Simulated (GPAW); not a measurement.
# Near-edge structure at the B K edge of ScB2 (P6/mmm)

Aim: the near-edge shape at the B K edge of ScB2 (P6/mmm), and what the core hole does to it.

Method: X-ray absorption from dipole matrix elements to empty bands, plane-wave PAW LDA, in GPAW 26.7.0.

## Step 1: The structure

Symmetry: P6/mmm, No. 191, hexagonal system. Conventional cell: a = 3.150 Å, b = 3.150 Å, c = 3.520 Å, α = 90.00°, β = 90.00°, γ = 120.00°. Sc has 12 B at 2.53 Å nearest. Nearest to B lie 3 B at 1.82 Å and 6 Sc at 2.53 Å. Farther neighbours are not listed.

## Step 2: The field without a hole

A plain self-consistent run shows whether there is a gap, which decides the set-up of the core-hole run.

scf.py

```python
import numpy as np
from ase import Atoms
from ase.parallel import parprint, paropen
from gpaw import GPAW, PW, FermiDirac, Mixer, MixerDif, setup_paths
from gpaw.test import gen
setup_paths.insert(0, '.')
gen('B', name='nch1s', xcname='LDA', corehole=(1, 0, 0), write_xml=True)
from gpaw.mpi import world
world.barrier()

atoms = Atoms('ScB2',
    cell=[[3.15, 0, 0],
     [-1.575, 2.72798002, 0],
     [0, 0, 3.52]],
    scaled_positions=[[0, 0, 0],
     [0.66666667, 0.33333333, 0.5],
     [0.33333333, 0.66666667, 0.5]],
    pbc=True)
atoms.calc = calc = GPAW(legacy_gpaw=True, mode=PW(430, force_complex_dtype=True), xc='LDA', setups={1: 'nch1s'},
    kpts={'size': (9, 9, 7), 'gamma': True}, occupations=FermiDirac(0.05),
    charge=0, mixer=Mixer(0.1, 5, 50), maxiter=150,
    convergence={'density': 0.0001, 'eigenstates': 1e-6}, txt='scf.txt')
energy = atoms.get_potential_energy() + calc.get_reference_energy()
ef = calc.get_fermi_level()
out = dict(energy=energy, fermi=ef, forces=atoms.get_forces().tolist())
parprint(f'all-electron energy {energy:.4f} eV, Fermi level {ef:.4f} eV')
ev = np.array([[calc.get_eigenvalues(k, s) for k in range(len(calc.get_ibz_k_points()))] for s in range(calc.get_number_of_spins())])
out['homo'], out['lumo'], out['counts'] = ev[ev < ef].max(), ev[ev > ef].min(), sorted(set((ev < ef).sum((0, 2)).tolist()))
out['filled'] = (ev[:, 0] < ef).sum(1).tolist()
import json
with paropen('out.json', 'w') as f:
    json.dump(out, f)
```

On the command line:

```bash
$ OMP_NUM_THREADS=1 mpirun -n 4 gpaw python scf.py
```

Numbers of over 12 decimals in the logs are rounded to 6 here.

What it wrote:

```text
Input parameters:
  convergence: {density: 0.0001,
                eigenstates: 1e-06}
  kpts: {gamma: True,
         size: (9, 9, 7)}
  maxiter: 150
  mixer: {backend: pulay,
          beta: 0.1,
          method: separate,
          nmaxold: 5,
          weight: 50}
  mode: {ecut: 430.0,
         force_complex_dtype: True,
         name: pw}
  occupations: {fixmagmom: False,
                name: fermi-dirac,
                width: 0.05}
  setups: {1: nch1s}

Initialize ...

[... PAW data sets ...]

Reference energy: -22066.856783  # eV

Spin-paired calculation

[... convergence settings ...]
Symmetries present (total): 8
  [... symmetry matrices ...]

567 k-points: 9 x 9 x 7 Monkhorst-Pack grid
68 k-points in the irreducible part of the Brillouin zone
       k-points in crystal coordinates                weights
   0:     0.00000000    0.00000000    0.00000000          1/567
   1:     0.00000000    0.00000000    0.14285714          2/567
   2:     0.00000000    0.00000000    0.28571429          2/567
   3:     0.00000000    0.00000000    0.42857143          2/567
   4:     0.11111111    0.00000000    0.00000000          6/567
   5:     0.11111111    0.00000000    0.14285714         12/567
   6:     0.11111111    0.00000000    0.28571429         12/567
   7:     0.11111111    0.00000000    0.42857143         12/567
   8:     0.11111111    0.11111111    0.00000000          6/567
   9:     0.11111111    0.11111111    0.14285714         12/567
          ...
  67:     0.44444444    0.44444444    0.42857143         12/567

Wave functions: Plane wave expansion
  Cutoff energy: 430.000 eV
  Number of coefficients (min, max): 575, 636
  Pulay-stress correction: 0.000000 eV/Ang^3 (de/decut=0.000000)
  Using FFTW library
  Wavefunction extrapolation:
    Improved wavefunction reuse through dual PAW basis

Occupation numbers: Fermi-Dirac:
  width: 0.0500  # eV

Eigensolver
   Davidson(niter=2)

Densities:
  Coarse grid: 16*16*18 grid
  Fine grid: 32*32*36 grid
  Total Charge: 0.000000

Density mixing:
  Method: separate
  Backend: pulay
  Linear mixing parameter: 0.1
  old densities: 5
  Width of damping distribution: 1.1
  Damping of long wavelength oscillations: 50

[... Hamiltonian set-up ...]
Number of atoms: 3
Number of atomic orbitals: 21
Number of bands in calculation: 15
Number of valence electrons: 17
Bands to converge: occupied

... initialized

Initializing position-dependent things.

Density initialized from atomic densities
Creating initial wave functions:
  15 bands from LCAO basis set

         B  B

       Sc

Atomic positions and initial magnetic moments

Positions:
   0 Sc     0.000000    0.000000    0.000000    ( 0.0000,  0.0000,  0.0000)
   1 B      1.575000    0.909327    1.760000    ( 0.0000,  0.0000,  0.0000)
   2 B     -0.000000    1.818653    1.760000    ( 0.0000,  0.0000,  0.0000)

Unit cell:
           periodic     x           y           z      points  spacing
  1. axis:    yes    3.150000    0.000000    0.000000    16     0.1705
  2. axis:    yes   -1.575000    2.727980    0.000000    16     0.1705
  3. axis:    yes    0.000000    0.000000    3.520000    18     0.1956

  Lengths:   3.150000   3.150000   3.520000
  Angles:   90.000000  90.000000 120.000000

Effective grid spacing dv^(1/3) = 0.1872

iter:   1   -23.941637
iter:   2   -23.479091   -0.49  -1.05
iter:   3   -22.802896   -0.56  -1.15
iter:   4   -22.910616   -1.53  -1.66
iter:   5   -22.833174   -1.32  -1.48
iter:   6   -22.830649   -1.98  -2.37
iter:   7   -22.831004c  -2.58  -2.47
iter:   8   -22.831512c  -3.06  -2.48
iter:   9   -22.832695c  -3.06  -2.59
iter:  10   -22.831889c  -3.61  -2.60
iter:  11   -22.831132c  -3.59  -2.76
iter:  12   -22.831138c  -3.93  -3.82
iter:  13   -22.831143c  -4.21  -3.94
iter:  14   -22.831141c  -4.47  -3.92
iter:  15   -22.831142c  -4.64  -3.99
iter:  16   -22.831143c  -4.76  -3.98
iter:  17   -22.831145c  -4.86  -4.03c
iter:  18   -22.831141c  -4.97  -4.09c
iter:  19   -22.831142c  -5.16  -4.58c
iter:  20   -22.831142c  -5.24  -4.79c
iter:  21   -22.831142c  -5.33  -4.92c
iter:  22   -22.831142c  -5.44  -4.98c
iter:  23   -22.831141c  -5.65  -5.09c
iter:  24   -22.831141c  -5.76  -5.25c
iter:  25   -22.831141c  -5.92  -5.32c
iter:  26   -22.831141c  -6.04c -5.47c

Converged after 26 iterations.

Dipole moment: (-0.000000, 0.000000, 0.000000) |e|*Ang

Energy contributions relative to reference atoms: (reference = -22066.856783)

Kinetic:        +11.965552
Potential:      -10.291139
External:        +0.000000
XC:             -24.666445
Entropy (-ST):   -0.009621
Local:           +0.165700
SIC:             +0.000000
--------------------------
Free energy:    -22.835952
Extrapolated:   -22.831141

Showing only first 2 kpts
 Kpt  Band  Eigenvalues  Occupancy
  0     6      7.58211    2.00000
  0     7      7.58276    2.00000
  0     8      8.03514    1.99945
  0     9     12.49731    0.00000

  1     6      7.74654    2.00000
  1     7      7.74703    2.00000
  1     8      9.20671    0.00000
  1     9     11.84544    0.00000

Fermi level: 8.44485

No gap
No difference between direct/indirect transitions

Forces in eV/Ang:
  0 Sc    0.00000   -0.00000    0.00000
  1 B     0.00000    0.45553    0.00000
  2 B     0.00000   -0.45553    0.00000
Scalar-relativistic atomic LDA calculation for B (Boron, Z=5)
Core hole in 1s state (1s occupation: 2.0)
300 radial gridpoints.
|------------------------------------------------|
|------------------------------------------------|
[... the atom generator's iteration count ...]

Energy contributions:
-------------------------
Kinetic:      +24.180604
XC:            -3.523894
Potential:    -45.007336
-------------------------
Total:        -24.350626

state      eigenvalue         ekin         rmax
-----------------------------------------------
1s^2.0 :    -6.565858    10.670813        0.212
2s^2.0 :    -0.344821     1.048488        1.518
2p^1.0 :    -0.136481     0.742001        1.561
-----------------------------------------------
(units: Bohr and Hartree)

Generating PAW setup
Kinetic energy of the core from tauc = 21.348427
Cutoffs:
rc(s)=1.200
rc(p)=1.200
rc(d)=1.200
rc(vbar)=1.080
rc(comp)=1.200
rc(nct)=1.200

Kinetic energy of the core states: 21.341627
Charge: 0.0
Core electrons: 2.0
Valence electrons: 3.0
Pseudo-core charge: 0.117059
Shape function alpha=6.944
Pseudo-electron charge 3.110279
state    eigenvalue         norm
--------------------------------
2s(2) :    -0.344821     1.005361
*s    :     0.655179
2p(1) :    -0.136481     0.982498
*p    :     0.863519
*d    :     0.000000
--------------------------------

Diagonalizing with gridspacing h=0.050

state   all-electron     PAW
-------------------------------
2s:      -0.344821    -0.345234
2p:      -0.136481    -0.136840
*d:                    0.041809
*f:                    0.072211
-------------------------------
all-electron energy -22089.6879 eV, Fermi level 8.4448 eV
```

It took 8 s on 4 MPI ranks of Intel Xeon Platinum 8488C (Sapphire Rapids), shared host; peak memory 0.17 GiB; 31 s of CPU time.

The mesh shows no gap, so the system is treated as a metal and the core electron is put at the Fermi level (neutral cell).

## Step 3: Spectrum without a core hole, B atom 2

Without a hole the spectrum is the empty density of states of the right symmetry on the absorber, weighted by matrix elements. It needs only the small cell and serves as the baseline. The data set with a hole of occupation 0 only carries the core orbital.

The absorber has 3 B at 1.82 Å (trigonal planar, site symmetry -6m2).

xas.py

```python
import numpy as np
from ase import Atoms
from ase.parallel import parprint, paropen
from gpaw import GPAW, PW, FermiDirac, Mixer, MixerDif, setup_paths
from gpaw.test import gen
setup_paths.insert(0, '.')
gen('B', name='nch1s', xcname='LDA', corehole=(1, 0, 0), write_xml=True)
from gpaw.mpi import world
world.barrier()

atoms = Atoms('ScB2',
    cell=[[3.15, 0, 0],
     [-1.575, 2.72798002, 0],
     [0, 0, 3.52]],
    scaled_positions=[[0, 0, 0],
     [0.66666667, 0.33333333, 0.5],
     [0.33333333, 0.66666667, 0.5]],
    pbc=True)
atoms.calc = calc = GPAW(legacy_gpaw=True, mode=PW(430, force_complex_dtype=True), xc='LDA', setups={1: 'nch1s'},
    kpts={'size': (12, 12, 10), 'gamma': True}, occupations=FermiDirac(0.1),
    charge=0, mixer=Mixer(0.1, 5, 50), maxiter=150,
    convergence={'density': 0.0001, 'eigenstates': 1e-6}, txt='scf.txt')
energy = atoms.get_potential_energy() + calc.get_reference_energy()
ef = calc.get_fermi_level()
out = dict(energy=energy, fermi=ef, forces=atoms.get_forces().tolist())
parprint(f'all-electron energy {energy:.4f} eV, Fermi level {ef:.4f} eV')
ev = np.array([[calc.get_eigenvalues(k, s) for k in range(len(calc.get_ibz_k_points()))] for s in range(calc.get_number_of_spins())])
out['homo'], out['lumo'], out['counts'] = ev[ev < ef].max(), ev[ev > ef].min(), sorted(set((ev < ef).sum((0, 2)).tolist()))
out['filled'] = (ev[:, 0] < ef).sum(1).tolist()

from ase.units import Ha
from gpaw.xas import dipole_matrix_elements
nb = int(calc.get_number_of_electrons() / 2) + 26
top = nb
nscf = calc.fixed_density(kpts={'size': (11, 11, 9), 'gamma': True},
    convergence={'eigenstates': 1.0}, txt='nscf.txt')
nscf.diagonalize_full_hamiltonian(nbands=nb)
cell = atoms.cell.array
ops = [cell.T @ U.T @ np.linalg.inv(cell.T) for U in nscf.wfs.kd.symmetry.op_scc]
E = np.arange(-25, 34, 0.1)
fwhm = np.interp(E, [4, 25], [0.9, 3.5])
Y, X, zero, highest = 0, 0, 1e9, 1e9
for spin in range(nscf.get_number_of_spins()):
    wfs = nscf.wfs
    mine = wfs.bd.get_slice()  # this rank's bands
    A = dipole_matrix_elements(wfs.setups[1])
    eps = np.zeros((wfs.kd.nibzkpts, nb))
    d = np.zeros((3, A.shape[1], wfs.kd.nibzkpts, nb), complex)
    for kpt in wfs.kpt_u:
        if kpt.s == spin and 1 in kpt.P_ani:
            eps[kpt.k, mine] = kpt.eps_n * Ha
            d[:, :, kpt.k, mine] = (kpt.weight * wfs.nspins / 2) ** 0.5 * np.inner(A, kpt.P_ani[1])
    world.sum(eps)
    world.sum(d)
    T = np.einsum('amkn,bmkn->abkn', d, d.conj()).real
    T = sum(np.einsum('ai,ijkn,bj->abkn', R, T, R) for R in ops) / len(ops)
    empty = eps > ef
    zero, highest = min(zero, eps[empty].min()), min(highest, eps[:, top - 1].min())
    lines = [(eps, T, empty)] if spin == 0 else lines + [(eps, T, empty)]
for eps, T, empty in lines:
    f = np.einsum('aakn->akn', T).reshape(3, -1)
    x = eps.ravel() - zero
    w = np.interp(x, E, fwhm) / 2.35482
    g = np.exp(-0.5 * ((E[:, None] - x) / w) ** 2) / (w * (2 * np.pi) ** 0.5)
    Y = Y + (f * empty.ravel()) @ g.T
    X = X + (f * ~empty.ravel()) @ g.T
out.update(E=E.round(2).tolist(), xas=Y.tolist(), xes=X.tolist(), zero=zero, valid=highest - zero, nk=len(eps), nb=nb)
for i in range(0, len(E), 10):
    parprint(f'{E[i]:7.2f}', *(f'{v:10.3e}' for v in Y[:, i]))
import json
with paropen('out.json', 'w') as f:
    json.dump(out, f)
```

On the command line:

```bash
$ OMP_NUM_THREADS=1 mpirun -n 4 gpaw python xas.py
```

What it wrote:

```text
Input parameters:
  convergence: {density: 0.0001,
                eigenstates: 1e-06}
  kpts: {gamma: True,
         size: (12, 12, 10)}
  maxiter: 150
  mixer: {backend: pulay,
          beta: 0.1,
          method: separate,
          nmaxold: 5,
          weight: 50}
  mode: {ecut: 430.0,
         force_complex_dtype: True,
         name: pw}
  occupations: {fixmagmom: False,
                name: fermi-dirac,
[...]
*p    :     0.863519
*d    :     0.000000
--------------------------------

Diagonalizing with gridspacing h=0.050

state   all-electron     PAW
-------------------------------
2s:      -0.344821    -0.345234
2p:      -0.136481    -0.136840
*d:                    0.041809
*f:                    0.072211
-------------------------------
all-electron energy -22089.6868 eV, Fermi level 8.4886 eV
[...]
32.00  4.016e-04  3.686e-04  4.684e-04
  33.00  2.994e-04  2.770e-04  3.809e-04
[key lines of the parts left out:]
Converged after 37 iterations.
Dipole moment: (0.000000, -0.000000, 0.000000) |e|*Ang
Free energy:    -22.844608
Fermi level: 8.48863
```

The job ended after 34 s (4 MPI ranks; peak memory 0.24 GiB).

The B K spectrum, B atom 2, no core hole (energy from the lowest empty level; intensity scaled to a mean of 1 over the first 20 eV; polarised curves are means over the symmetry-equivalent atoms):

```csv
E (eV),isotropic,ε ⊥ c,ε ∥ c
-2.0,0.00,0.00,0.00
-1.5,0.00,0.00,0.00
-1.0,0.00,0.00,0.00
-0.5,0.04,0.02,0.07
0.0,0.19,0.11,0.34
0.5,0.27,0.17,0.47
1.0,0.19,0.11,0.34
1.5,0.15,0.10,0.24
2.0,0.22,0.17,0.33
2.5,0.40,0.32,0.57
3.0,0.53,0.45,0.69
3.5,0.57,0.54,0.62
4.0,0.59,0.65,0.46
4.5,0.67,0.76,0.49
5.0,0.64,0.68,0.56
5.5,0.52,0.50,0.57
6.0,0.54,0.36,0.89
6.5,0.80,0.35,1.69
7.0,1.16,0.44,2.61
7.5,1.34,0.51,3.02
8.0,1.29,0.59,2.68
8.5,1.16,0.77,1.95
9.0,1.10,1.01,1.28
9.5,1.13,1.26,0.88
10.0,1.23,1.49,0.72
10.5,1.34,1.65,0.72
11.0,1.37,1.66,0.80
11.5,1.32,1.54,0.88
12.0,1.29,1.44,0.98
12.5,1.32,1.44,1.08
13.0,1.36,1.48,1.14
13.5,1.40,1.51,1.18
14.0,1.41,1.51,1.22
14.5,1.39,1.48,1.22
15.0,1.37,1.48,1.15
15.5,1.40,1.57,1.04
16.0,1.49,1.77,0.92
16.5,1.61,2.02,0.79
17.0,1.66,2.16,0.65
17.5,1.57,2.10,0.50
18.0,1.35,1.83,0.39
18.5,1.05,1.42,0.31
19.0,0.77,1.01,0.29
19.5,0.56,0.69,0.31
20.0,0.44,0.47,0.38
20.5,0.39,0.35,0.48
21.0,0.38,0.28,0.58
21.5,0.39,0.25,0.68
22.0,0.41,0.24,0.74
22.5,0.42,0.25,0.77
23.0,0.44,0.28,0.76
23.5,0.46,0.33,0.74
24.0,0.49,0.38,0.72
24.5,0.53,0.43,0.72
25.0,0.58,0.49,0.74
25.5,0.63,0.56,0.78
26.0,0.69,0.62,0.82
26.5,0.74,0.68,0.87
27.0,0.79,0.74,0.91
27.5,0.84,0.78,0.94
28.0,0.87,0.82,0.96
28.5,0.89,0.85,0.97
29.0,0.91,0.88,0.98
29.5,0.92,0.89,0.99
30.0,0.92,0.89,0.99
30.5,0.90,0.87,0.98
31.0,0.86,0.82,0.94
31.5,0.80,0.76,0.89
32.0,0.72,0.68,0.82
```

Main maxima below 24 eV (height): 0.4 eV (0.27), 4.7 eV (0.68), 7.6 eV (1.35), 10.9 eV (1.37), 14.0 eV (1.41) and 17.0 eV (1.66). A K edge sees empty p states on the absorber.

The same matrix elements for filled bands give the B K emission of B atom 2 (ground-state approximation; energy from the lowest empty level, largest value 1):

```csv
E (eV),emission
-24.00,0.00
-23.25,0.00
-22.50,0.00
-21.75,0.00
-21.00,0.00
-20.25,0.00
-19.50,0.00
-18.75,0.00
-18.00,0.00
-17.25,0.00
-16.50,0.00
-15.75,0.00
-15.00,0.00
-14.25,0.00
-13.50,0.00
-12.75,0.00
-12.00,0.00
-11.25,0.00
-10.50,0.01
-9.75,0.03
-9.00,0.05
-8.25,0.08
-7.50,0.08
-6.75,0.12
-6.00,0.19
-5.25,0.22
-4.50,0.32
-3.75,0.51
-3.00,0.67
-2.25,0.95
-1.50,0.82
-0.75,0.40
0.00,0.12
0.75,0.01
1.50,0.00
2.25,0.00
3.00,0.00
```

Emission maxima: -2.0 eV (1.00).

## Step 4: Reference energy of the supercell

The photon energy needs a difference of total energies, so the cell and mesh of the coming hole run are first run without a hole.

scf.py, as its differences from that of step 2:

```diff
@@ -10,12 +10,27 @@
 
-atoms = Atoms('ScB2',
-    cell=[[3.15, 0, 0],
-     [-1.575, 2.72798002, 0],
-     [0, 0, 3.52]],
+atoms = Atoms('Sc6B12',
+    cell=[[0, 5.45596004, 0],
+     [-4.725, 2.72798002, 0],
+     [0, 0, 7.04]],
     scaled_positions=[[0, 0, 0],
-     [0.66666667, 0.33333333, 0.5],
-     [0.33333333, 0.66666667, 0.5]],
+     [0, 0, 0.5],
+     [0.33333333, 0.33333333, 0],
+     [0.33333333, 0.33333333, 0.5],
+     [0.66666667, 0.66666667, 0],
+     [0.66666667, 0.66666667, 0.5],
+     [0.33333333, 0.66666667, 0.25],
+     [0.33333333, 0.66666667, 0.75],
+     [0.66666667, 0, 0.25],
+     [0.66666667, 0, 0.75],
+     [0, 0.33333333, 0.25],
+     [0, 0.33333333, 0.75],
+     [0.33333333, 0, 0.25],
+     [0.33333333, 0, 0.75],
+     [0.66666667, 0.33333333, 0.25],
+     [0.66666667, 0.33333333, 0.75],
+     [0, 0.66666667, 0.25],
+     [0, 0.66666667, 0.75]],
     pbc=True)
-atoms.calc = calc = GPAW(legacy_gpaw=True, mode=PW(430, force_complex_dtype=True), xc='LDA', setups={1: 'nch1s'},
-    kpts={'size': (9, 9, 7), 'gamma': True}, occupations=FermiDirac(0.05),
+atoms.calc = calc = GPAW(legacy_gpaw=True, mode=PW(430, force_complex_dtype=True), xc='LDA', setups={6: 'nch1s'},
+    kpts={'size': (5, 5, 4), 'gamma': True}, occupations=FermiDirac(0.1),
     charge=0, mixer=Mixer(0.1, 5, 50), maxiter=150,
```

On the command line:

```bash
$ OMP_NUM_THREADS=1 mpirun -n 4 gpaw python scf.py
```

What it wrote:

```text
Input parameters:
  convergence: {density: 0.0001,
                eigenstates: 1e-06}
  kpts: {gamma: True,
         size: (5, 5, 4)}
  maxiter: 150
  mixer: {backend: pulay,
          beta: 0.1,
          method: separate,
          nmaxold: 5,
          weight: 50}
  mode: {ecut: 430.0,
         force_complex_dtype: True,
         name: pw}
  occupations: {fixmagmom: False,
                name: fermi-dirac,
[...]
2s(2) :    -0.344821     1.005361
*s    :     0.655179
2p(1) :    -0.136481     0.982498
*p    :     0.863519
*d    :     0.000000
--------------------------------

Diagonalizing with gridspacing h=0.050

state   all-electron     PAW
-------------------------------
2s:      -0.344821    -0.345234
2p:      -0.136481    -0.136840
*d:                    0.041809
*f:                    0.072211
-------------------------------
all-electron energy -132538.1299 eV, Fermi level 8.5141 eV
[key lines of the parts left out:]
Converged after 34 iterations.
Dipole moment: (0.000000, 0.000000, -0.000000) |e|*Ang
Free energy:   -137.072459
Fermi level: 8.51406
```

Wall time 2.6 min (4 MPI ranks); peak memory 0.36 GiB; 10 min of CPU time.

Reference energy: -132538.130 eV with the cores included.

[end of part 1 of 2]

[Banner, clock and machine lines of the logs are left out without a mark of their own.]

[Logs are printed without paths, hosts, clocks, repeated set-up lines and the standing remarks that a program may print on its own settings, such as how far it seeks lower states.]

[Hosts, paths, dates, database ids (printed as entryN), source tags and the programs' standing remarks are cut or masked in the printed files.]

[Lists of maxima count a maximum above −3 eV only where it reaches 4 % of the highest in the window and stands out from its surroundings by 2 % of it (1.5 % where it reaches 55 %); shoulders and weaker maxima are passed over, and of the rest the first, up to two pre-edge ones and the few strongest are named.]
